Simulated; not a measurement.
# I(V) of Co(0001) / 5 layers hBN / Co(0001), part 3 of 3

How does Co(0001) / 5 layers hBN / Co(0001) conduct as the bias rises, and where does the voltage fall?

unnamed code; plane-wave DFT, PBE+D3(BJ), PAW files, collinear spin; relaxation of a short slab with its lowest layers held; PAW set soft_1 (the session's first sound run).

So far. Step 2 (Relaxing the junction's middle): The largest force component on a free atom ends at 0.028 eV/Å, under the tolerance of 0.03, after 10 steps. Step 3 (The bias sweep): The biased cycles converged, and the potential of a lead differs from one period to the next by at most 21 meV, within some hundredths of an eV as wanted.

### 5. The sweep with antiparallel moments

The upper electrode's moments are turned round and all else is kept, so that majority electrons of one side must enter minority states of the other.

This step: plane-wave DFT, PBE, PAW files, collinear spin; density and current solved under bias between two reservoirs (Landauer), middle relaxed in a short slab, bulk layers laid on; PAW set soft_1.

Input file input.yaml:

```yaml
crystal:
  lattice:
    - [2.5054, 0.0, 0.0]
    - [-1.2527, 2.1697400466, 0.0]
    - [0.0, 0.0, 77.8584060314]
  atoms:
    - { symbol: Co, position: [0.0, 0.0, 0.0899067982], spin: 2.0 }
    - { symbol: Co, position: [0.3333333333, 0.6666666667, 0.1161679318], spin: 2.0 }
    - { symbol: Co, position: [0.0, 0.0, 0.1424290653], spin: 2.0 }
    - { symbol: Co, position: [0.3333333333, 0.6666666667, 0.1686901989], spin: 2.0 }
    - { symbol: Co, position: [0.0, 0.0, 0.1949513325], spin: 2.0 }
    - { symbol: Co, position: [0.3333333333, 0.6666666667, 0.221212466], spin: 2.0 }
    - { symbol: Co, position: [0.0, 0.0, 0.2474735996], spin: 2.0 }
    - { symbol: Co, position: [0.3333333333, 0.6666666667, 0.2737347332], spin: 2.0 }
    - { symbol: Co, position: [0.0, 0.0, 0.2999958667], spin: 2.0 }
    - { symbol: Co, position: [0.3333333333, 0.6666666667, 0.3262570003], spin: 2.0 }
    - { symbol: Co, position: [0.0, 0.0, 0.3525181339], spin: 2.0 }
    - { symbol: Co, position: [0.3333333333, 0.6666666667, 0.3782050242], spin: 2.0 }
    - { symbol: Co, position: [0.0, 0.0, 0.4029314534], spin: 2.0 }
    - { symbol: "N", position: [0.0, 0.0, 0.4300408598] }
    - { symbol: B, position: [0.3333333333, 0.6666666667, 0.428457711] }
    - { symbol: "N", position: [0.3333333333, 0.6666666667, 0.4705098992] }
    - { symbol: B, position: [0.0, 0.0, 0.4705011745] }
    - { symbol: "N", position: [0.0, 0.0, 0.5128341586] }
    - { symbol: B, position: [0.3333333333, 0.6666666667, 0.5128334497] }
    - { symbol: "N", position: [0.3333333333, 0.6666666667, 0.5550906995] }
    - { symbol: B, position: [0.0, 0.0, 0.5551002518] }
    - { symbol: "N", position: [0.0, 0.0, 0.5956508705] }
    - { symbol: B, position: [0.3333333333, 0.6666666667, 0.5972369582] }
    - { symbol: Co, position: [0.0, 0.0, 0.6227746194], spin: -2.0 }
    - { symbol: Co, position: [0.3333333333, 0.6666666667, 0.6474818661], spin: -2.0 }
    - { symbol: Co, position: [0.0, 0.0, 0.6737429997], spin: -2.0 }
    - { symbol: Co, position: [0.3333333333, 0.6666666667, 0.7000041333], spin: -2.0 }
    - { symbol: Co, position: [0.0, 0.0, 0.7262652668], spin: -2.0 }
    - { symbol: Co, position: [0.3333333333, 0.6666666667, 0.7525264004], spin: -2.0 }
    - { symbol: Co, position: [0.0, 0.0, 0.778787534], spin: -2.0 }
    - { symbol: Co, position: [0.3333333333, 0.6666666667, 0.8050486675], spin: -2.0 }
    - { symbol: Co, position: [0.0, 0.0, 0.8313098011], spin: -2.0 }
    - { symbol: Co, position: [0.3333333333, 0.6666666667, 0.8575709347], spin: -2.0 }
    - { symbol: Co, position: [0.0, 0.0, 0.8838320682], spin: -2.0 }
    - { symbol: Co, position: [0.3333333333, 0.6666666667, 0.9100932018], spin: -2.0 }
magnetization:
  spin_polarized: true
kpoints:
  mp_grid: { grid: [9, 9, 1] }
hamiltonian:
  xc: pbe
  pseudopotentials: { kind: paw, paw: { folder: soft_1 } }
scf:
  occupations: { method: fermi_dirac, width: 0.1 }
  max_iter: 80
output:
  current_voltage:
    leads: [[4, 6], [29, 31]]
    bias: [0.25, 0.5, 1.0]
    kmesh: [24, 24]
    de: 0.036
    electrode_ends: [12, 23]
  write_potential: true
  write_density: true
  volumetric_format: npy
```

The run is started by

```sh
$ dft run input.yaml --threads 4 --pin off --max-ram 15360MiB --backend cpu --events-out ev --progress --plain --runs-dir out
```

Numbers of over 12 decimals in the logs are rounded to 6 here.

The program printed:

```text
[...]
Crystal: 35 atoms, lattice volume = 423.243 Å³
Basis set: ecut = 420 eV, 8235 PW (Γ)
Bands: 309, of which v1, the nominal top of the filled ones, is band 233 counted from 1 (232 counted from 0)
Symmetry: 6 space group operations
[...]
k-points: 12 of 81 (time reversal used)
[...]
Starting moments: Σ|m| = 50 μB on 25 of 35 sites
[...]
SCF iter   1: F=—  HF=-130861.621775 eV  |F-HF|=—  |Δ(HF+E_count)|=         —  Δρ=5.42e-2 (↑5.42e-2 ↓5.41e-2)  dr2=7.16e1  dr2_m=9.79e-1  M=1.642 μB ∫|m|=45.704 μB  β_m=0.30  ethr=3.10e-3  ⟨swp⟩=6.1  Hψ=29163  notcnv=0  defer=521
[...]
SCF iter  17: F=-130863.482516 eV  HF=-130863.482516 eV  |F-HF|=5.15e-9  |Δ(HF+E_count)|=   3.46e-9  Δρ=4.82e-7 (↑4.82e-7 ↓4.74e-7)  dr2=6.44e-9  dr2_m=1.74e-10  M=1.593 μB ∫|m|=43.944 μB  ethr=1.76e-11  ⟨swp⟩=10.8  Hψ=34964  notcnv=0
SCF 1 converged in 17 iterations: F = -130863.482516 eV  dr2 = 6.44e-9
[...]
bias +0 V, iteration  1: dr2 1.53e-1 eV, mean Fermi level 12.7997 eV
bias +0 V, iteration  2: dr2 6.56e-2 eV, mean Fermi level 12.8010 eV
bias +0 V, iteration  3: dr2 4.66e-3 eV, mean Fermi level 12.7990 eV
bias +0 V, iteration  4: dr2 2.63e-3 eV, mean Fermi level 12.8039 eV
bias +0 V, iteration  5: dr2 1.91e-3 eV, mean Fermi level 12.7993 eV
bias +0 V, iteration  6: dr2 2.10e-4 eV, mean Fermi level 12.8010 eV
bias +0 V, iteration  7: dr2 5.57e-5 eV, mean Fermi level 12.8006 eV
bias +0 V, iteration  8: dr2 2.10e-5 eV, mean Fermi level 12.8011 eV
bias +0 V, iteration  9: dr2 8.93e-6 eV, mean Fermi level 12.8013 eV
bias +0 V, iteration 10: dr2 3.83e-6 eV, mean Fermi level 12.8014 eV
bias +0 V, iteration 11: dr2 2.53e-6 eV, mean Fermi level 12.8014 eV
bias +0 V, iteration 12: dr2 8.54e-7 eV, mean Fermi level 12.8014 eV
bias +0 V, iteration 13: dr2 6.85e-8 eV, mean Fermi level 12.8014 eV
bias +0.25 V, iteration  1: dr2 4.25e2 eV, mean Fermi level 12.7951 eV
bias +0.25 V, iteration  2: dr2 1.49e2 eV, mean Fermi level 12.7991 eV
bias +0.25 V, iteration  3: dr2 4.02e-1 eV, mean Fermi level 12.7976 eV
bias +0.25 V, iteration  4: dr2 1.04e-1 eV, mean Fermi level 12.7967 eV
bias +0.25 V, iteration  5: dr2 6.98e-2 eV, mean Fermi level 12.8013 eV
bias +0.25 V, iteration  6: dr2 5.03e-2 eV, mean Fermi level 12.7988 eV
bias +0.25 V, iteration  7: dr2 9.67e-3 eV, mean Fermi level 12.7989 eV
bias +0.25 V, iteration  8: dr2 5.98e-3 eV, mean Fermi level 12.7984 eV
bias +0.25 V, iteration  9: dr2 4.61e-3 eV, mean Fermi level 12.7984 eV
bias +0.25 V, iteration 10: dr2 2.66e-3 eV, mean Fermi level 12.7978 eV
bias +0.25 V, iteration 11: dr2 1.19e-4 eV, mean Fermi level 12.7981 eV
bias +0.25 V, iteration 12: dr2 1.06e-5 eV, mean Fermi level 12.7979 eV
bias +0.25 V, iteration 13: dr2 1.41e-5 eV, mean Fermi level 12.7981 eV
bias +0.25 V, iteration 14: dr2 3.51e-6 eV, mean Fermi level 12.7980 eV
bias +0.25 V, iteration 15: dr2 9.38e-7 eV, mean Fermi level 12.7981 eV
bias +0.25 V, iteration 16: dr2 5.32e-7 eV, mean Fermi level 12.7981 eV
bias +0.25 V, iteration 17: dr2 2.63e-7 eV, mean Fermi level 12.7981 eV
bias +0.25 V, iteration 18: dr2 4.22e-8 eV, mean Fermi level 12.7981 eV
bias +0.5 V, iteration  1: dr2 5.29e-6 eV, mean Fermi level 12.7947 eV
bias +0.5 V, iteration  2: dr2 8.67e-7 eV, mean Fermi level 12.7947 eV
bias +0.5 V, iteration  3: dr2 3.52e-6 eV, mean Fermi level 12.7947 eV
bias +0.5 V, iteration  4: dr2 1.96e-6 eV, mean Fermi level 12.7947 eV
bias +0.5 V, iteration  5: dr2 1.42e-7 eV, mean Fermi level 12.7946 eV
bias +0.5 V, iteration  6: dr2 2.63e-8 eV, mean Fermi level 12.7946 eV
bias +1 V, iteration  1: dr2 4.09e-5 eV, mean Fermi level 12.7879 eV
bias +1 V, iteration  2: dr2 9.09e-5 eV, mean Fermi level 12.7881 eV
bias +1 V, iteration  3: dr2 6.36e-5 eV, mean Fermi level 12.7882 eV
bias +1 V, iteration  4: dr2 1.44e-4 eV, mean Fermi level 12.7883 eV
bias +1 V, iteration  5: dr2 3.89e-5 eV, mean Fermi level 12.7884 eV
bias +1 V, iteration  6: dr2 1.25e-5 eV, mean Fermi level 12.7883 eV
bias +1 V, iteration  7: dr2 7.71e-7 eV, mean Fermi level 12.7883 eV
bias +1 V, iteration  8: dr2 3.37e-7 eV, mean Fermi level 12.7883 eV
bias +1 V, iteration  9: dr2 1.73e-7 eV, mean Fermi level 12.7883 eV
bias +1 V, iteration 10: dr2 7.46e-8 eV, mean Fermi level 12.7883 eV
transmission: 636 of 6344 steps passed
transmission: 1276 of 6344 steps passed
[...]
transmission: 6344 of 6344 steps passed
[...]
SCF converged after 17 iterations
Magnetization: 1.5934 μB (233.2967 up, 231.7033 down)
Absolute magnetization: 43.9933 μB (∫|ρ↑−ρ↓|, with the PAW one-centre terms)
[...]
Per-site moments (μB) at R_I (Å): [(1.770662, 1.033141), (1.689210, 1.033141), (1.650474, 1.033141), (1.659122, 1.033141), (1.655069, 1.033141), (1.653151, 1.033141), (1.656566, 1.033141), (1.660628, 1.033141), (1.654626, 1.033141), (1.663885, 1.033141), (1.643616, 1.018140), (1.632316, 0.993310), (1.563883, 0.870662), (0.0070462, 0.598841), (-0.00952799, 0.598841), (0.000448502, 0.596679), (-4.2050327974125274e-5, 0 [...]
Free energy (F): -130863.482516 eV
[...]
Internal energy: -130862.665537 eV  (E = F + TS)
E sigma→0 (E₀):  -130863.074026 eV
Entropy (-TS):   -0.816979 eV (-23.342 meV/atom)
Fermi energy:    12.797079 eV
[...]
--- Band table (eV; the first three rows and the last of 24) ---
  k-point 0 ↑: bands = [... 229 lower, 11.9049, 11.9232, 11.9232, 11.9470, 11.9470, 11.9915, 11.9915, 12.0741, ... 72 higher]
  k-point 1 ↑: bands = [... 229 lower, 11.9958, 12.0075, 12.0385, 12.0586, 12.0774, 12.0835, 12.1149, 12.1690, ... 72 higher]
  k-point 2 ↑: bands = [... 229 lower, 12.2187, 12.2262, 12.2335, 12.2843, 12.3567, 12.4407, 12.5283, 12.5970, ... 72 higher]
  k-point 11 ↓: bands = [... 229 lower, 13.4280, 13.5329, 13.6253, 13.6501, 13.6605, 13.6767, 13.7032, 13.7166, ... 72 higher]
--- Current–voltage curve ---
[...]
electrodes : end at 31.37 and 48.49 Å
  density    : 338 bands, filled at a thermal energy of 1.000e-1 eV; current at 300 K
[...]
+1    4.8693e-11          4.7867e-11           4.8833e-11      4.4660e-10     +0.998           4.15e-3           21.2   10
  At 0 V the conductance is 3.1694e-11 S, 5.8304e8 S/m².
```

Wall time 27 min (4 threads of Intel Xeon Platinum 8488C (Sapphire Rapids), shared host); peak memory 5 GiB; 1.7 h of CPU time.

Numbers from this step:

```
magnetization                             : 1.593 μB
conductance at 0 V                        : 5.83e8 S/m²
conductance at 0 V per cell               : 4.09e-7 G₀
current at 0.25 V                         : 8.34e-12 A
current at 0.5 V                          : 1.74e-11 A
current at 1 V                            : 4.87e-11 A
I/V at the lowest positive bias, per cell : 4.30e-7 G₀
```

Cell area 5.436 Å². Table of current through one cell by bias:

```tsv
bias (V)	I (pA)	current ampere up (pA)	current_ampere down (pA)
0.000	0	0	0
0.250	8.34	4.75	3.59
0.500	17.4	11.9	5.44
1.000	48.7	36.6	12.1
```

Curves for up to five of the biases; the window between the two Fermi levels is ±V/2. The transmission per spin, zone mean, spin up by energy, zero at the mean Fermi level; read off at these points:

```tsv
energy (eV)	0 V	0.25 V	0.5 V	1 V
-0.792	-	-	-	1.5e-7
-0.684	-	-	-	2.1e-7
-0.576	-	-	-	1.6e-7
-0.468	-	-	3.7e-7	3.2e-7
-0.324	-	4.4e-7	4.5e-7	4.6e-7
-0.216	4.5e-7	4.3e-7	4.0e-7	5.5e-7
-0.108	4.6e-7	4.1e-7	5.0e-7	6.9e-7
-0.072	4.9e-7	4.3e-7	4.9e-7	7.2e-7
0.000	4.2e-7	4.8e-7	5.6e-7	8.9e-7
0.108	4.8e-7	5.6e-7	7.5e-7	1.0e-6
0.216	5.6e-7	7.5e-7	9.1e-7	7.2e-7
0.324	-	9.0e-7	1.2e-6	1.4e-6
0.468	-	-	7.6e-7	2.6e-6
0.576	-	-	-	2.3e-6
0.684	-	-	-	2.5e-6
0.792	-	-	-	2.8e-6
```

Curves for up to five of the biases; the window between the two Fermi levels is ±V/2. Table of transmission per spin, zone mean, spin down by energy, zero at the mean Fermi level; read off at these points:

```tsv
energy (eV)	0 V	0.25 V	0.5 V	1 V
-0.792	-	-	-	4.1e-7
-0.684	-	-	-	3.6e-7
-0.576	-	-	-	3.5e-7
-0.468	-	-	3.1e-7	4.7e-7
-0.324	-	1.4e-7	2.8e-7	4.8e-7
-0.216	4.5e-7	9.5e-8	7.8e-8	2.9e-7
-0.108	3.6e-7	3.6e-7	1.0e-7	2.4e-7
0.000	3.6e-7	3.7e-7	3.5e-7	9.1e-8
0.108	4.5e-7	3.7e-7	3.7e-7	1.8e-7
0.216	5.7e-7	4.5e-7	3.9e-7	2.6e-7
0.324	-	5.7e-7	4.5e-7	3.6e-7
0.468	-	-	6.0e-7	4.2e-7
0.576	-	-	-	4.9e-7
0.684	-	-	-	6.1e-7
0.792	-	-	-	7.8e-7
```

Open channels of the leads at 0 V, zone mean against energy, zero at the Fermi level:

```tsv
energy (eV)	channels left up	channels_left down	channels right up	channels_right down
-0.288	0.533	1.23	1.23	0.533
-0.252	0.531	1.26	1.26	0.531
-0.216	0.531	1.29	1.29	0.531
-0.180	0.594	1.26	1.26	0.594
-0.144	0.562	1.27	1.29	0.562
-0.108	0.583	1.28	1.28	0.583
-0.072	0.583	1.24	1.24	0.583
-0.036	0.583	1.30	1.30	0.583
0.000	0.583	1.28	1.28	0.583
0.036	0.583	1.32	1.32	0.583
0.072	0.573	1.28	1.28	0.573
0.108	0.573	1.31	1.31	0.573
0.144	0.562	1.31	1.31	0.562
0.180	0.542	1.26	1.26	0.542
0.216	0.562	1.22	1.22	0.562
0.252	0.604	1.24	1.24	0.604
0.288	0.604	1.20	1.20	0.604
```

The Hartree potential energy less that at 0 V, planar mean by z:

```tsv
z (Å)	0.25 V (eV)	0.5 V (eV)	1 V (eV)
0.0	-0.00312	-0.00581	-0.0147
2.5	0.0560	0.113	0.225
5.0	0.112	0.223	0.448
7.5	0.122	0.243	0.487
10.0	0.122	0.243	0.487
12.5	0.122	0.243	0.487
15.0	0.122	0.243	0.487
17.5	0.122	0.243	0.486
20.0	0.122	0.243	0.487
22.5	0.122	0.243	0.487
25.0	0.122	0.243	0.487
27.5	0.122	0.243	0.487
30.0	0.122	0.243	0.486
32.5	0.118	0.236	0.473
35.0	0.0865	0.173	0.347
37.5	0.0495	0.0990	0.199
40.0	-0.00376	-0.00740	-0.0139
42.5	-0.0580	-0.116	-0.231
45.0	-0.0976	-0.195	-0.389
47.5	-0.125	-0.251	-0.502
50.0	-0.128	-0.256	-0.512
52.5	-0.128	-0.257	-0.513
55.0	-0.128	-0.257	-0.513
57.5	-0.128	-0.256	-0.511
60.0	-0.128	-0.255	-0.510
62.5	-0.128	-0.256	-0.512
65.0	-0.128	-0.257	-0.513
67.5	-0.129	-0.257	-0.513
70.0	-0.128	-0.256	-0.510
72.5	-0.123	-0.246	-0.499
75.0	-0.0702	-0.140	-0.288
77.5	-0.0116	-0.0227	-0.0491
```

The conductance at 0 V is 5.8e8 S/m², 45 % under the 1.1e9 S/m² of the last finished run.

### 6. Differences of the sweep

This step: plane-wave DFT, PBE, PAW files, collinear spin; density and current solved under bias between two reservoirs (Landauer), differences of the sweep; PAW set soft_1.

Table of dI/dV by differences by bias:

```tsv
bias (V)	dI/dV by differences (G0 a cell)
0.125	4.3e-7
0.375	4.7e-7
0.750	8.1e-7
```

### 7. Magnetoresistance at zero bias

This step: plane-wave DFT, PBE, PAW files, collinear spin; density and current solved under bias between two reservoirs (Landauer), middle relaxed in a short slab, bulk layers laid on; (parallel - antiparallel) / antiparallel; PAW set soft_1.

This step gave:

```yaml
parallel: 1.06e9
antiparallel: 5.83e8
tunnel_magnetoresistance: 81.26 %
```

The parallel state passes 1.81 times what the antiparallel one does.

### 8. Magnetoresistance at 0.5 V

This step gave:

```
parallel                 : 2.72e-11
antiparallel             : 1.74e-11
tunnel magnetoresistance : 56.72 %
```

The parallel state passes 1.57 times what the antiparallel one does.

### 9. Magnetoresistance at 1 V

This step gave:

```yaml
parallel: 5.25e-11
antiparallel: 4.87e-11
tunnel_magnetoresistance: 7.800 %
```

The parallel state passes 1.08 times what the antiparallel one does.

### 10. What came out

```
conductance at 0 V, parallel moments               : 1.1e9 S/m²
current density at 0.25 V, parallel moments        : 2.58e8 A/m²
current density at 0.5 V, parallel moments         : 5.01e8 A/m²
current density at 1 V, parallel moments           : 9.66e8 A/m²
voltage drop at 1 V, parallel moments              : 0.998 V
tunnel magnetoresistance (at zero bias)            : 81.3 %
tunnel magnetoresistance (of the current at 0.5 V) : 56.7 %
tunnel magnetoresistance (of the current at 1 V)   : 7.80 %
```

What this shows: With parallel moments the junction passes 9.7e8 A/m² at 1 V and has a conductance of 1.1e9 S/m² at 0 V; the magnetoresistance at zero bias is 81 %. With 7.4e-7 G0 per surface cell the junction is in the tunnelling regime. 99.8 % of the bias falls between the cuts in the two leads at 1 V, the rest at the reservoirs. I/V changes by a factor of 0.94 from 0.25 to 1 V: the curve is close to ohmic. The program's estimate of what unresolved edges and levels may hide is 26 times the current at worst; it passes a fifth at 0.25, 0.5 and 1 V, so those currents, and ratios taken from them, are uncertain by as much. On every other k-point the current of the parallel run differs by up to 1.3 % (at 0.5 V), a sign, though no proof, that the mesh serves. On every other k-point the current of the antiparallel run differs by up to 2.6 % (at 0.25 V), a sign, though no proof, that the mesh serves. There the estimate for unresolved edges and levels reaches 9.2 times the current. The magnetoresistance goes from 81 % at zero bias to 7.8 % at the largest bias. Spin flips, magnons and disorder, which lower it in experiments, are absent. A semilocal functional makes the barrier's gap too small, which is expected to leave the current too high. One magnetic start was tried for each arrangement, and the two spins conduct in parallel without mixing. The hBN is strained by 0.056 % in plane.

[Logs are printed without paths, hosts, clocks, repeated set-up lines and the standing remarks that a program may print on its own settings, such as how far it seeks lower states.]

[Hosts, paths, dates, database ids (printed as entryN), source tags and the programs' standing remarks are cut or masked in the printed files.]
